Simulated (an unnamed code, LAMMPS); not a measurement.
# Amorphous Hg32S32 (64 atoms) in motion, part 2 of 2

Wanted: a short trajectory of amorphous Hg32S32 (64 atoms) with its pair distributions.

unnamed code; Kohn-Sham DFT, PBE, PAW (set soft_2, large core), plane waves.

The cell: 32 Hg and 32 S. The quench rate of 20 K/ps is orders of magnitude faster than experiment. The starting topology of bonds comes from the classical model. The Brillouin zone is sampled at Γ only, in a cell whose shortest periodic width is 12 Å. No spin–orbit coupling is included.

So far. Step 4 (Dynamics started at 400 K): Over the second half of 252 fs the temperature averages 910 K, rising from about 800 to 947 K (means over the first and last quarter of that half). The conserved energy stays within 0.39 meV/atom, peak to peak. From first frame to last S has the largest mean square displacement, 0.71 Å² at the end; the farthest move is 2.55 Å. The mean temperature of 910 K lies well off the 400 K of the input: without a thermostat, the energy that the start releases heats the cell.

## (6) Single point at the last frame (continued)

States in the cell by windows of 1 eV, zero at the Fermi level; the larger projections on atomic orbitals stand beside the total:

| from (eV) | to (eV) | total | Hg d | S p | Hg s |
| --- | --- | --- | --- | --- | --- |
| -10 | -9 | 0.0 | 0.0 | 0.0 | 0.0 |
| -9 | -8 | 7.5 | 5.5 | 1.5 | 0.3 |
| -8 | -7 | 100.1 | 84.6 | 11.9 | 2.4 |
| -7 | -6 | 203.9 | 190.9 | 8.2 | 2.5 |
| -6 | -5 | 25.4 | 13.1 | 6.2 | 4.8 |
| -5 | -4 | 35.3 | 7.0 | 15.8 | 10.4 |
| -4 | -3 | 26.2 | 3.1 | 17.0 | 4.5 |
| -3 | -2 | 40.6 | 3.7 | 33.0 | 2.0 |
| -2 | -1 | 45.3 | 3.8 | 37.7 | 1.8 |
| -1 | 0 | 27.6 | 1.9 | 22.5 | 1.8 |
| 0 | 1 | 16.3 | 0.4 | 8.2 | 5.8 |
| 1 | 2 | 24.3 | 0.5 | 10.2 | 9.7 |
| 2 | 3 | 20.1 | 0.3 | 7.6 | 7.6 |
| 3 | 4 | 26.2 | 0.2 | 4.0 | 2.4 |
| 4 | 5 | 27.6 | 0.1 | 1.5 | 0.8 |

Between -16 and -10 eV lie 64 more states.

The levels nearest the highest filled one (over half full), pooled over k-points and spins:

| level less the highest filled one (eV) | occupation |
| --- | --- |
| -0.381 | 2 |
| -0.350 | 2 |
| -0.284 | 2 |
| -0.198 | 2 |
| -0.0567 | 2 |
| 0 | 2 |
| 0.401 | 0 |
| 0.417 | 0 |
| 0.779 | 0 |
| 0.868 | 0 |
| 0.971 | 0 |
| 1.05 | 0 |

Electrostatic potential energy in the bc plane at fractional x = 0.730, with atoms of Hg and S within 0.2 Å of it. With pseudopotentials it is smooth inside the atoms' cores, unlike the true potential.

Ten even steps from '0' (-42 eV) to '9' (12 eV), each cell a mean:
```
999999999999876799999999999999889
899999987678866799999999999986435
489999720016888999999999999971000
389998500004899999999999999961000
677788720026999999999999999985213
742248876679999999999999999998888
623327999999999998767899999999999
742258999998778973001589999999999
888889999973225860000289999998888
899999999852323772000489999987657
899999999974336897656888789987657
999999999998889999999987678998888
999999999999999999999998889999999
999999999999987789999999999999999
999999999998510148999999999999999
999999999998200017999999999999999
999999999998400027899999889999999
999999999999865578766799999999999
999999999999999997322389999999999
998768999999999997222379999998899
984112799999999998644689999853368
973001689999999999988999999623337
986435899999999999999999999732248
999888999999999999999999999976689
```
Columns run along b (11.8 Å; values clipped at the 3rd and 97th percentile), rows up along c (11.8 Å). Atoms in or near the plane, at fractional coordinates: Hg at (0.44, 0.34), Hg at (0.27, 0.85), Hg at (0.57, 0.63), Hg at (0.94, 0.86), S at (0.90, 0.09), S at (0.38, 0.60), S at (0.08, 0.72), S at (0.60, 0.20).

Valence density in the bc plane at fractional x = 0.730, with atoms of Hg and S within 0.2 Å of it. It is the smooth field of the valence electrons, not physical close to the nuclei.

Ten even steps from '0' (0.0 e/Å³) to '9' (3.8 e/Å³), each cell a mean:
```
000000000000111100000000000000000
100000011110111100000000000001342
300000147751111000000000000015898
310000279982000000000000000016998
211110147751000000000000000002554
122221011210000000000000000000011
121121000000000000111000000000000
122220000001110013775200000000000
011100000012222126998300000000000
000000000012112114886200000001221
000000000012221001221111110001221
000000000000110000000011110000000
000000000000000000000001110000000
000000000000011100000000000000000
000000000000257630000000000000000
000000000001499961000000000000000
000000000001378841000000000000000
000000000000123211111100000000000
000000000000000001222210000000000
000111000000000001222210000000000
012564100000000000122100000122211
013785100000000000000000000121121
001342100000000000000000000122221
000000000000000000000000000011110
```
Columns run along b (11.8 Å), rows up along c (11.8 Å). Atoms in or near the plane, at fractional coordinates: Hg at (0.44, 0.34), Hg at (0.27, 0.85), Hg at (0.57, 0.63), Hg at (0.94, 0.86), S at (0.90, 0.09), S at (0.38, 0.60), S at (0.08, 0.72), S at (0.60, 0.20).

Mean intrinsic-atomic-orbital charges: Hg +0.94, S -0.94 e. The largest share in the top eV of filled states is S p (85 % of the projected weight), and in the lowest eV of empty states S p (53 % of the projected weight).

The surroundings of Hg16, which has 5 bonded neighbours where the commonest count for Hg is 4, nearest first, numbered as they follow in the input and with coordinates relative to it.

| atom | x | y | z | distance (Å) | bonds | intrinsic-atomic-orbital charge (e) | Fx | Fy | Fz (eV/Å) |
| --- | --- | --- | --- | --- | --- | --- | --- | --- | --- |
| Hg16 | 0.00 | 0.00 | 0.00 | 0.00 | 5 | 1.05 | 0.36 | 0.23 | -0.75 |
| S60 | -1.71 | -1.35 | 1.36 | 2.57 | 4 | -0.96 | 0.70 | 0.65 | 0.91 |
| S58 | 0.18 | 0.05 | -2.60 | 2.61 | 4 | -0.95 | -0.10 | 0.20 | 1.20 |
| S40 | -1.51 | 2.19 | 0.08 | 2.66 | 3 | -0.93 | -0.19 | 0.78 | -1.55 |
| S51 | 0.84 | 1.63 | 1.97 | 2.70 | 4 | -0.96 | 0.63 | 0.82 | 0.40 |
| S50 | 2.21 | -1.58 | 0.06 | 2.72 | 4 | -1.02 | -0.68 | -0.48 | 0.89 |
| Hg8 | -3.28 | -1.58 | -0.27 | 3.65 | 3 | 1.01 | -1.05 | -0.37 | -1.28 |
| S46 | -0.72 | -3.33 | -1.59 | 3.76 | 3 | -1.02 | 0.44 | 0.73 | 0.02 |
| Hg21 | 1.34 | -2.04 | -3.01 | 3.88 | 3 | 0.98 | -0.70 | 0.18 | -0.21 |
| Hg15 | -2.82 | 0.50 | 2.68 | 3.92 | 3 | 1.00 | 1.21 | -0.09 | -0.92 |
| Hg29 | -1.41 | 2.72 | -2.58 | 4.01 | 3 | 0.90 | 0.06 | -0.79 | 2.10 |

The column of bonds counts only the pairs Hg-S within 3.15 Å, S-S within 2.37 Å; other neighbours, such as metal atoms beside each other in a compound, aren't counted, and periodic images can show an atom twice.

## (7) Results

| Quantity | Value |
| --- | --- |
| mean temperature, second half | 910.2 K |
| temperature swing, second half | 72.78 K |
| mean pressure, second half | 3.103 GPa |
| slope of the conserved energy against time, by least squares | -0.0503 meV/atom/ps |
| free energy per atom | -5955.3040 eV/atom |
| pressure | 2.14 GPa |
| r.m.s. force component | 0.5701 eV/Å |
| gap (highest filled to lowest empty level) | 0.401 eV |
| wall time of the 3 DFT runs | 18 min |

In words: Over the second half of 252 fs the temperature averages 910 K, rising from about 800 to 947 K (means over the first and last quarter of that half). The conserved energy stays within 0.39 meV/atom, peak to peak. The mean temperature of 910 K lies well off the 400 K of the input: without a thermostat, the energy that the start releases heats the cell. The count of bonds goes from 125 in the first frame to 113 in the last, by one set of cutoffs: 19 pairs passed out of them and 7 came within. The run spans 0.25 ps, too short for its means to be equilibrium values. With the cutoffs above, 47 % of Hg atoms have 4 and 53 % of S atoms have 4 bonded neighbours. Between filled and empty levels lie 0.401 eV (at Γ alone); a semilocal functional tends to put such gaps too low. In a disordered cell it changes from sample to sample, and tail or defect levels can set it.

Caveats: The network of bonds at the start is that of the classical potential that made the cell; in DFT 19 of its 125 bonded pairs passed out of the cutoffs and 7 came within them. The pressure of 2.1 GPa is that of one thermal frame at a volume set beforehand, without the kinetic term.

Measured cost of this study's runs, whether or not they are used above (HgS, 64 atoms), on shared hosts:

| program | run | level | k-mesh | cutoff | hardware | wall time |
| --- | --- | --- | --- | --- | --- | --- |
| unnamed code | SCF | PBE | 1×1×1 | 420 eV | 4 threads of Arm Neoverse V2 | 17 s |
| unnamed code | dynamics of 126 steps | PBE | 1×1×1 | 420 eV | 4 threads of Arm Neoverse V2 | 18 min |
| unnamed code | SCF and DOS | PBE | 1×1×1 | 420 eV | 4 threads of Arm Neoverse V2 | 24 s |

[Logs are printed without paths, hosts, clocks, repeated set-up lines and the standing remarks that a program may print on its own settings, such as how far it seeks lower states.]

[Hosts, paths, dates, database ids (printed as entryN), source tags and the programs' standing remarks are cut or masked in the printed files.]
